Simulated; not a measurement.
**Σ3 (111) boundary in fcc Ag with Mn (substitutional): structure and resistance**

How much does the Σ3 (111) boundary in fcc Ag with Mn (substitutional) reflect electrons?

Program: an electronic-structure code. Level of theory: plane-wave DFT, PBE, PAW files; relaxation of a bicrystal slab with its lowest layers held; PAW set soft_1, in the first sound run; inputs show where later runs differ. Results are calculated unless marked as measured.

## 1. The structure

The cell holds 16 atoms: 15 Ag and 1 Mn. Its edges and angles: a = 5.779 Å, b = 2.889 Å, c = 27.514 Å, α = 90.0°, β = 90.0°, γ = 120.0°. It derives from Ag. built on the (1 1 1) plane; 2 overlapping atoms removed and the grains opened by 0 Å. Vacuum lies along c.

As a file:

```cif
data_structure
_symmetry_space_group_name_H-M 'P 1'
_symmetry_Int_Tables_number 1
_cell_length_a 5.7788
_cell_length_b 2.8894
_cell_length_c 27.5142
_cell_angle_alpha 90.000
_cell_angle_beta 90.000
_cell_angle_gamma 120.000
_cell_volume 397.86
loop_
_atom_site_label
_atom_site_type_symbol
_atom_site_fract_x
_atom_site_fract_y
_atom_site_fract_z
_atom_site_occupancy
Ag1 Ag 0.50000 0.00000 0.18172 1
Ag2 Ag 0.00000 0.00000 0.18172 1
Ag3 Ag 0.66667 0.66667 0.26747 1
Ag4 Ag 0.16667 0.66667 0.26747 1
Ag5 Ag 0.83333 0.33333 0.35321 1
Ag6 Ag 0.33333 0.33333 0.35321 1
Mn7 Mn 0.00000 0.00000 0.43896 1
Ag8 Ag 0.50000 0.00000 0.43896 1
Ag9 Ag 0.83333 0.33333 0.52470 1
Ag10 Ag 0.33333 0.33333 0.52470 1
Ag11 Ag 0.66667 0.66667 0.61044 1
Ag12 Ag 0.16667 0.66667 0.61044 1
Ag13 Ag 0.50000 0.00000 0.69619 1
Ag14 Ag 0.00000 0.00000 0.69619 1
Ag15 Ag 0.33333 0.33333 0.78193 1
Ag16 Ag 0.83333 0.33333 0.78193 1
```

## 2. Relaxing the bicrystal

The boundary is built by mirroring the lower grain in the boundary plane and removing any atoms that overlap; then the Mn is put in at the boundary. A thin bicrystal slab is relaxed first, with the lowest layers held and the upper grain free to shift and open.

The input, input.yaml:

```yaml
crystal:
  lattice:
    - [5.7787594586, 0.0, 0.0]
    - [-1.4446898646, 2.5022762467, 0.0]
    - [0.0, 0.0, 27.51418069]
  atoms:
    - { symbol: Ag, position: [0.5, 1.0, 0.1817244735] }
    - { symbol: Ag, position: [0.0, 1.0, 0.1817244735] }
    - { symbol: Ag, position: [0.6666666667, 0.6666666666, 0.2674682104] }
    - { symbol: Ag, position: [0.1666666667, 0.6666666666, 0.2674682104] }
    - { symbol: Ag, position: [0.8333333333, 0.3333333333, 0.3532119473] }
    - { symbol: Ag, position: [0.3333333333, 0.3333333333, 0.3532119473] }
    - { symbol: Mn, position: [0.0, 0.0, 0.4389556842] }
    - { symbol: Ag, position: [0.5, 0.0, 0.4389556842] }
    - { symbol: Ag, position: [0.8333333333, 0.3333333333, 0.5246994211] }
    - { symbol: Ag, position: [0.3333333333, 0.3333333333, 0.5246994211] }
    - { symbol: Ag, position: [0.6666666667, 0.6666666666, 0.610443158] }
    - { symbol: Ag, position: [0.1666666667, 0.6666666666, 0.610443158] }
    - { symbol: Ag, position: [0.5, 1.0, 0.6961868949] }
    - { symbol: Ag, position: [0.0, 1.0, 0.6961868949] }
    - { symbol: Ag, position: [0.3333333333, 0.3333333333, 0.7819306318] }
    - { symbol: Ag, position: [0.8333333333, 0.3333333333, 0.7819306318] }
kpoints:
  mp_grid: { grid: [9, 9, 1] }
hamiltonian:
  xc: pbe
  pseudopotentials: { kind: paw, paw: { folder: soft_1 } }
scf:
  occupations: { method: fermi_dirac, width: 0.1 }
relax:
  f_tol: 0.03
  max_steps: 80
  constraints: [{ sites: [0, 1, 2, 3] }]
```

Command:

```console
$ dft run input.yaml --threads 4 --pin off --max-ram 15360MiB --backend cpu --events-out ev --progress --plain --runs-dir out
```

Numbers of over 12 decimals in the logs are rounded to 6 here.

Log:

```text
Engine: dft, aarch64-unknown-linux-gnu
Pseudopotentials: kind: paw
Pseudopotential: Ag, paw, valence charge 19, recommended cutoff 420 eV (normal), soft_1/Ag.paw
Pseudopotential: Mn, paw, valence charge 15, recommended cutoff 420 eV (normal), soft_1/Mn.paw
Functional definition: PBE
  parameter kappa = 0.804
  parameter beta = 0.066725
  exchange = pbe_x(kappa = kappa, mu = beta*pi^2/3)
  correlation = pbe_c(beta = beta)
Crystal: 16 atoms, lattice volume = 397.856 Å³
Basis set: ecut = 420 eV, 7795 PW (Γ), exchange–correlation on 80×40×384 points (8 copies of the dense FFT grid, shifted against one another)
Bands: 180, of which v1, the nominal top of the filled ones, is band 150 counted from 1 (149 counted from 0)
Symmetry: 2 space group operations
Space group: Pm (ITA 6), of the structure as read, at distance tolerance 7.4e-5 Å
k-points: 25 of 81 (time reversal used)
Non-local potential: Ag, projectors of the file, l = 0: 3, l = 1: 2, l = 2: 2, l = 3: 1
Non-local potential: Mn, projectors of the file, l = 0: 3, l = 1: 2, l = 2: 3, l = 3: 1
PAW form: soft (Blöchl's): semilocal exchange-correlation on the pseudo side does not see the compensation charge
PAW one-centre angular grid: Ag, 590 points (default); XC on 64 Gauss nodes
PAW one-centre angular grid: Mn, 590 points (default); XC on 64 Gauss nodes
Initial density: superposition of atomic densities (neutral atoms: chi_scale 0, normalization atom)
Initial wavefunctions: pseudopotential atomic-orbital guess
Functional: x = pbe(κ = 0.804, μ = 0.219515), c = pbe(β = 0.066725)
SCF iter   1: F=—  HF=-117766.067337 eV  |F-HF|=—  |Δ(HF+E_count)|=         —  Δρ=1.65e-1  dr2=3.04e2  ethr=3.10e-3  ⟨swp⟩=5.9  Hψ=15208  notcnv=0  defer=138
preconditioner: auto → LDOS  [metal: Δε(μ)=0.089 eV  Ē_g=8.767 eV  σ=0.100 eV  W_gap=0.22  n_scr=128 (ndim 8)  ℏωp=24.4 eV  f_vac=0.296  D(μ)=5.06/eV (n_scr^D=26)  β→1.0]
SCF iter   2: F=—  HF=-117820.913088 eV  |F-HF|=—  |Δ(HF+E_count)|=    5.48e1  Δρ=2.55e-1  dr2=7.31e2  ethr=3.10e-3  ⟨swp⟩=3.8  Hψ=11969  notcnv=0  defer=413  recentre
SCF iter   3: F=—  HF=-117757.453077 eV  |F-HF|=—  |Δ(HF+E_count)|=    6.35e1  Δρ=1.24e-1  dr2=1.26e2  ethr=3.10e-3  ⟨swp⟩=3.0  Hψ=9286  notcnv=0  defer=426
SCF iter   4: F=—  HF=-117754.925355 eV  |F-HF|=—  |Δ(HF+E_count)|=    2.53e0  Δρ=4.61e-2  dr2=2.33e1  ethr=3.10e-3  ⟨swp⟩=2.2  Hψ=8964  notcnv=0  defer=363
SCF iter   5: F=—  HF=-117767.031728 eV  |F-HF|=—  |Δ(HF+E_count)|=    1.21e1  Δρ=1.99e-1  dr2=2.89e2  ethr=3.10e-3  ⟨swp⟩=2.0  Hψ=8854  notcnv=0  defer=410  recentre
SCF iter   6: F=—  HF=-117757.066667 eV  |F-HF|=—  |Δ(HF+E_count)|=    9.97e0  Δρ=1.22e-1  dr2=1.54e2  ethr=3.10e-3  ⟨swp⟩=2.0  Hψ=8859  notcnv=0  defer=422
SCF iter   7: F=—  HF=-117754.922697 eV  |F-HF|=—  |Δ(HF+E_count)|=    2.14e0  Δρ=4.79e-2  dr2=2.75e1  ethr=3.10e-3  ⟨swp⟩=2.0  Hψ=5556  notcnv=0  defer=430
SCF iter   8: F=—  HF=-117755.256424 eV  |F-HF|=—  |Δ(HF+E_count)|=   3.34e-1  Δρ=7.28e-2  dr2=4.45e1  ethr=3.10e-3  ⟨swp⟩=2.0  Hψ=5395  notcnv=0  defer=408
SCF iter   9: F=—  HF=-117754.434938 eV  |F-HF|=—  |Δ(HF+E_count)|=   8.21e-1  Δρ=1.15e-2  dr2=1.44e0  ethr=3.10e-3  ⟨swp⟩=2.0  Hψ=5481  notcnv=0  defer=367
SCF iter  10: F=—  HF=-117754.412051 eV  |F-HF|=—  |Δ(HF+E_count)|=   2.29e-2  Δρ=1.27e-2  dr2=2.33e0  ethr=4.80e-4  ⟨swp⟩=1.0  Hψ=4759  notcnv=0  defer=368
SCF iter  11: F=—  HF=-117754.377169 eV  |F-HF|=—  |Δ(HF+E_count)|=   3.49e-2  Δρ=9.26e-3  dr2=1.13e0  ethr=4.80e-4  ⟨swp⟩=1.4  Hψ=4146  notcnv=0  defer=368
SCF iter  12: F=—  HF=-117754.358667 eV  |F-HF|=—  |Δ(HF+E_count)|=   1.85e-2  Δρ=1.44e-3  dr2=1.30e-2  ethr=3.77e-4  ⟨swp⟩=1.0  Hψ=4115  notcnv=0  defer=368
SCF iter  13: F=—  HF=-117754.358023 eV  |F-HF|=—  |Δ(HF+E_count)|=   6.44e-4  Δρ=8.59e-4  dr2=3.95e-3  ethr=4.33e-6  ⟨swp⟩=2.0  Hψ=5855  notcnv=0  defer=378
SCF iter  14: F=—  HF=-117754.357863 eV  |F-HF|=—  |Δ(HF+E_count)|=   1.60e-4  Δρ=1.79e-4  dr2=1.93e-4  ethr=1.32e-6  ⟨swp⟩=2.0  Hψ=4943  notcnv=0  defer=378
SCF iter  15: F=-117754.357846 eV  HF=-117754.357863 eV  |F-HF|=1.67e-5  |Δ(HF+E_count)|=   6.70e-8  Δρ=5.85e-5  dr2=1.89e-5  ethr=7.50e-9  ⟨swp⟩=2.7  Hψ=16601  notcnv=0
SCF 1 converged in 15 iterations: F = -117754.357846 eV  dr2 = 1.89e-5
  greatest PAW one-centre occupation: 1.002 electrons in one spin orbital (limit 2), on the Ag atom at site 7 (counted from 0), in its partial waves of l = 0
relax step   1: F+E_penalty+E_count = -117754.35784642 eV  Δ(F+E_penalty+E_count) = +0.000e0 eV  max|allowed force component| = 4.908e-1 eV/Å  Δτ_max = 0.0000 Å  (15 SCF iters, dr2 threshold 2.25e-5 eV, accepted)
Initial density: handed on by an earlier stage of this run
Initial wavefunctions: those handed on with the density
iter 1 solved again at ethr=3.36e-4 eV; its pass at ethr=3.10e-3 eV (dr2=1.01e0 eV) is discarded
SCF iter   1: F=—  HF=-117754.445000 eV  |F-HF|=—  |Δ(HF+E_count)|=         —  Δρ=1.04e-2  dr2=9.61e-1  ethr=3.36e-4  ⟨swp⟩=1.1  Hψ=15654  notcnv=0  defer=366
preconditioner: auto → LDOS  [metal: Δε(μ)=0.007 eV  Ē_g=9.191 eV  σ=0.100 eV  W_gap=0.02  n_scr=128 (ndim 8)  ℏωp=24.4 eV  f_vac=0.289  D(μ)=10.10/eV (n_scr^D=48)  β→1.0]
SCF iter   2: F=—  HF=-117754.426162 eV  |F-HF|=—  |Δ(HF+E_count)|=   1.88e-2  Δρ=4.02e-3  dr2=1.60e-1  ethr=3.20e-4  ⟨swp⟩=2.0  Hψ=6252  notcnv=0  defer=366
SCF iter   3: F=—  HF=-117754.407992 eV  |F-HF|=—  |Δ(HF+E_count)|=   1.82e-2  Δρ=2.45e-3  dr2=3.16e-2  ethr=5.34e-5  ⟨swp⟩=2.0  Hψ=7445  notcnv=0  defer=366
SCF iter   4: F=—  HF=-117754.401823 eV  |F-HF|=—  |Δ(HF+E_count)|=   6.17e-3  Δρ=8.56e-4  dr2=5.40e-3  ethr=1.05e-5  ⟨swp⟩=2.0  Hψ=6208  notcnv=0  defer=366
SCF iter   5: F=—  HF=-117754.401034 eV  |F-HF|=—  |Δ(HF+E_count)|=   7.89e-4  Δρ=2.21e-4  dr2=3.37e-4  ethr=1.80e-6  ⟨swp⟩=2.2  Hψ=6504  notcnv=0  defer=369
SCF iter   6: F=—  HF=-117754.401008 eV  |F-HF|=—  |Δ(HF+E_count)|=   2.65e-5  Δρ=1.50e-4  dr2=7.55e-5  ethr=1.12e-7  ⟨swp⟩=2.0  Hψ=6557  notcnv=0  defer=369
SCF iter   7: F=-117754.400994 eV  HF=-117754.401004 eV  |F-HF|=1.01e-5  |Δ(HF+E_count)|=   3.05e-6  Δρ=4.13e-5  dr2=1.11e-5  ethr=5.02e-9  ⟨swp⟩=3.0  Hψ=15001  notcnv=0
SCF 2 converged in 7 iterations: F = -117754.400994 eV  dr2 = 1.11e-5
relax step   2: F+E_penalty+E_count = -117754.40099439 eV  Δ(F+E_penalty+E_count) = -4.315e-2 eV  max|allowed force component| = 3.073e-1 eV/Å  Δτ_max = 0.1662 Å  (7 SCF iters, dr2 threshold 1.51e-5 eV, accepted)
SCF iter   1: F=—  HF=-117754.446988 eV  |F-HF|=—  |Δ(HF+E_count)|=         —  Δρ=3.80e-3  dr2=1.29e-1  ethr=5.25e-4  ⟨swp⟩=4.2  Hψ=9405  notcnv=0  defer=384
preconditioner: auto → LDOS  [metal: Δε(μ)=0.005 eV  Ē_g=9.219 eV  σ=0.100 eV  W_gap=0.01  n_scr=128 (ndim 8)  ℏωp=24.4 eV  f_vac=0.291  D(μ)=10.57/eV (n_scr^D=54)  β→1.0]
SCF iter   2: F=—  HF=-117754.444323 eV  |F-HF|=—  |Δ(HF+E_count)|=   2.67e-3  Δρ=1.93e-3  dr2=4.11e-2  ethr=4.29e-5  ⟨swp⟩=2.0  Hψ=7172  notcnv=0  defer=384
SCF iter   3: F=—  HF=-117754.440937 eV  |F-HF|=—  |Δ(HF+E_count)|=   3.39e-3  Δρ=1.06e-3  dr2=5.67e-3  ethr=1.37e-5  ⟨swp⟩=2.0  Hψ=6641  notcnv=0  defer=384
SCF iter   4: F=—  HF=-117754.440286 eV  |F-HF|=—  |Δ(HF+E_count)|=   6.52e-4  Δρ=3.42e-4  dr2=5.75e-4  ethr=1.89e-6  ⟨swp⟩=2.0  Hψ=6552  notcnv=0  defer=384
SCF iter   5: F=—  HF=-117754.440155 eV  |F-HF|=—  |Δ(HF+E_count)|=   1.31e-4  Δρ=1.03e-4  dr2=6.02e-5  ethr=1.92e-7  ⟨swp⟩=2.0  Hψ=6012  notcnv=0  defer=384
SCF iter   6: F=—  HF=-117754.440154 eV  |F-HF|=—  |Δ(HF+E_count)|=   9.53e-7  Δρ=7.86e-5  dr2=2.34e-5  ethr=2.01e-8  ⟨swp⟩=2.0  Hψ=6330  notcnv=0  defer=384
SCF iter   7: F=-117754.440151 eV  HF=-117754.440153 eV  |F-HF|=1.92e-6  |Δ(HF+E_count)|=   7.31e-7  Δρ=1.99e-5  dr2=2.36e-6  ethr=1.97e-9  ⟨swp⟩=3.0  Hψ=14746  notcnv=0
SCF 3 converged in 7 iterations: F = -117754.440151 eV  dr2 = 2.36e-6
relax step   3: F+E_penalty+E_count = -117754.44015147 eV  Δ(F+E_penalty+E_count) = -3.916e-2 eV  max|allowed force component| = 2.639e-2 eV/Å  Δτ_max = 0.0658 Å  (7 SCF iters, dr2 threshold 5.90e-6 eV, accepted)
iter 1 solved again at ethr=7.87e-10 eV; its pass at ethr=3.10e-3 eV (dr2=2.36e-6 eV) is discarded
SCF iter   1: F=—  HF=-117754.440104 eV  |F-HF|=—  |Δ(HF+E_count)|=         —  Δρ=1.99e-5  dr2=2.35e-6  ethr=7.87e-10  ⟨swp⟩=1.1  Hψ=10593  notcnv=0  defer=384
preconditioner: auto → LDOS  [metal: Δε(μ)=0.006 eV  Ē_g=9.216 eV  σ=0.100 eV  W_gap=0.02  n_scr=128 (ndim 8)  ℏωp=24.4 eV  f_vac=0.291  D(μ)=10.47/eV (n_scr^D=50)  β→1.0]
SCF iter   2: F=—  HF=-117754.440153 eV  |F-HF|=—  |Δ(HF+E_count)|=   4.98e-5  Δρ=7.64e-6  dr2=3.36e-7  ethr=7.84e-10  ⟨swp⟩=2.0  Hψ=4349  notcnv=0  defer=384
SCF iter   3: F=—  HF=-117754.440154 eV  |F-HF|=—  |Δ(HF+E_count)|=   5.40e-8  Δρ=1.10e-5  dr2=3.22e-7  ethr=3.33e-11  ⟨swp⟩=4.2  Hψ=14295  notcnv=0
SCF iter   4: F=-117754.440153 eV  HF=-117754.440154 eV  |F-HF|=1.66e-8  |Δ(HF+E_count)|=   4.06e-8  Δρ=2.04e-6  dr2=1.63e-8  ethr=3.33e-11  ⟨swp⟩=2.7  Hψ=15809  notcnv=0
SCF 4 converged in 4 iterations: F = -117754.440153 eV  dr2 = 1.63e-8
relax step   4: F+E_penalty+E_count = -117754.44015348 eV  Δ(F+E_penalty+E_count) = -2.011e-6 eV  max|allowed force component| = 2.633e-2 eV/Å  Δτ_max = 0.0000 Å  (4 SCF iters, accepted)
SCF converged after 4 iterations
Free energy (F): -117754.440153 eV
Harris-Foulkes:  -117754.440154 eV  (|F-HF|=1.66e-8)
Internal energy: -117754.102401 eV  (E = F + TS)
E sigma→0 (E₀):  -117754.271277 eV
Entropy (-TS):   -0.337753 eV (-21.110 meV/atom)
Fermi energy:    10.199291 eV
--- Per-component energies (eV) ---
  E_band       = -5826.644787
  E_kinetic    = 7329.286021
  E_local      = -284679.589683  (includes V_loc(G=0)·N_el)
  E_nonlocal   = 936.337519
  E_hartree    = 140797.721875
  E_xc         = -2490.699119
  E_vxc        = -3153.385221  (∫ρ·V_xc dr)
  E_paw        = -60659.325218  (= ΣΔE_a)
  E_vpaw       = -7854.758261  (= ΣTr[D̂ρ^β])
  E_aug_tail   = 0.005787  (compensation charges beyond the density's cutoff)
  E_ewald      = 81012.160417
  E_smearing   = -0.337753  (= −TS)
  E_closure    = 0.000000  (closes the sum)
  Σ components = -117754.440153   (vs F -117754.440153, Δ=0.00e0)
--- Forces (eV/Å), atoms counted from 1 ---
  atom   1  Ag     0.01505325     0.00869100    -0.17827186
  atom   2  Ag    -0.01368825    -0.00790291    -0.15315240
  atom   3  Ag     0.01749949     0.01010333     0.20254263
  atom   4  Ag    -0.01665687    -0.00961685     0.11253358
  atom   5  Ag     0.00182127     0.00105151    -0.00130521
  atom   6  Ag     0.01186666     0.00685122    -0.02633431
  atom   7  Mn    -0.00104011    -0.00060051     0.00436318
  atom   8  Ag    -0.02525742    -0.01458238     0.00421280
  atom   9  Ag     0.00110220     0.00063635    -0.00609298
  atom  10  Ag     0.00915474     0.00528549     0.02239025
  atom  11  Ag     0.00124091     0.00071644    -0.00282380
  atom  12  Ag    -0.00287376    -0.00165917     0.00551330
  atom  13  Ag     0.00307415     0.00177486     0.00594202
  atom  14  Ag    -0.00158694    -0.00091622     0.01064249
  atom  15  Ag     0.00006351     0.00003667    -0.00033748
  atom  16  Ag     0.00022585     0.00013040     0.00018192
  max |Σ_I F_I| component: 4.14e-6 eV/Å
--- Relaxed structure (4 steps of the walk, 4 accepted, 0 SCFs on fresh bases) ---
  F+E_penalty+E_count = -117754.44015348 eV   max|allowed force component| = 2.633e-2 eV/Å
  atoms:
    - { symbol: Ag, position: [0.5, 1.000000, 0.1817244735] }
    - { symbol: Ag, position: [2.7755575615628914e-17, 1.0, 0.1817244735] }
    - { symbol: Ag, position: [0.666667, 0.666667, 0.2674682104] }
    - { symbol: Ag, position: [0.166667, 0.6666666667, 0.2674682104] }
    - { symbol: Ag, position: [0.837763, 0.337763, 0.356449] }
    - { symbol: Ag, position: [0.329700, 0.329700, 0.354377] }
    - { symbol: Mn, position: [-0.00518506, -0.00518506, 0.438495] }
    - { symbol: Ag, position: [0.493734, -0.00626571, 0.438658] }
    - { symbol: Ag, position: [0.836489, 0.336489, 0.520894] }
    - { symbol: Ag, position: [0.327837, 0.327837, 0.523116] }
    - { symbol: Ag, position: [0.665968, 0.665968, 0.609634] }
    - { symbol: Ag, position: [0.165401, 0.665401, 0.610506] }
    - { symbol: Ag, position: [0.500691, 1.000691, 0.697742] }
    - { symbol: Ag, position: [0.000228436, 1.000228, 0.697852] }
    - { symbol: Ag, position: [0.334099, 0.334099, 0.785565] }
    - { symbol: Ag, position: [0.833525, 0.333525, 0.785593] }
```

Elapsed: 3.8 min, on 4 threads of Arm Neoverse V1, shared host; peak memory 2.3 GiB.

This run has no spin polarisation, although Mn can carry a moment.

Step by step:

```csv
step,energy less that of the first step (eV),largest force component (eV/Å)
1,0.0000,0.4908
2,-0.0431,0.3073
3,-0.0823,0.0264
4,-0.0823,0.0263
```

Forces are held to the 2 operations that the run works with; a distortion that breaks them can't arise in this run.

The atoms that moved most (Å):

```csv
atom,dx,dy,dz,length
Ag9,0.014,0.008,-0.105,0.106
Ag16,0.001,0.000,0.101,0.101
Ag15,0.003,0.002,0.100,0.100
Ag5,0.019,0.011,0.089,0.092
Ag10,-0.024,-0.014,-0.044,0.052
Ag14,0.001,0.001,0.046,0.046
Ag13,0.003,0.002,0.043,0.043
Ag6,-0.016,-0.009,0.032,0.037
```

Numbers from this step:

```
free energy             : -117754.4402 eV
energy at zero smearing : -117754.2713 eV
Fermi energy            : 10.20 eV
```

The largest force component on a free atom ends at 0.026 eV/Å, under the tolerance of 0.03, after 4 steps.

(Part 1 of 2 ends here.)

[Logs are printed without paths, hosts, clocks, repeated set-up lines and the standing remarks that a program may print on its own settings, such as how far it seeks lower states.]

[Hosts, paths, dates, database ids (printed as entryN), source tags and the programs' standing remarks are cut or masked in the printed files.]
